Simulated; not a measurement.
Records of electronic-structure calculations.

### linear V chain, moments started antiparallel under tension and compression

The cell holds 2 atoms: 2 V. Cell: a = 7.500 Å, b = 7.500 Å, c = 4.423 Å, α = 90.0°, β = 90.0°, γ = 90.0°. Vacuum lies along a and b. The structure's axis is c.

```xyz
2
Lattice="7.5000 0.0000 0.0000 0.0000 7.5000 0.0000 0.0000 0.0000 4.4229" Properties=species:S:1:pos:R:3
V     3.7500    3.7500    0.0000
V     3.7500    3.7500    2.2114
```

```
method                           : DFT PBE, plane waves, PAW; relaxation of a chain's period (and 1 further level or step)
program                          : unnamed code
settings of one run              : cutoff 420 eV, 1×1×14 k-mesh, Fermi-Dirac occupations, smearing width 0.05 eV, collinear spin, starting moments 3 -3 μB
cost                             : 10 runs, 29 min in all on 4 threads of Arm Neoverse V1, shared host (the runs of this entry)
notes                            : The run is spin-polarised, with a total moment of 0.00 μB a cell (absolute 4.77). Values taken over the cell’s volume include its vacuum. No search over magnetic orders was made; another may lie lower.
relaxed cell length              : 4.423 Å
conductance at period × 0.88     : 3.36 G₀
conductance at period × 1.0      : 1.42 G₀
conductance at period × 1.13     : 0.213 G₀
conductance at period × 1.3      : 0.287 G₀
absolute moment at period × 0.88 : 2.09 μB
absolute moment at period × 1.0  : 4.72 μB
absolute moment at period × 1.3  : 7.04 μB
```

The moment is 2.09 μB at the shortest period and 7.04 μB at the longest, as longer bonds narrow the bands. The conductance goes from 3.36 G₀ at the shortest period to 0.287 G₀ at the longest, while the magnetic state changes too.

[Logs are printed without paths, hosts, clocks, repeated set-up lines and the standing remarks that a program may print on its own settings, such as how far it seeks lower states.]

[Hosts, paths, dates, database ids (printed as entryN), source tags and the programs' standing remarks are cut or masked in the printed files.]
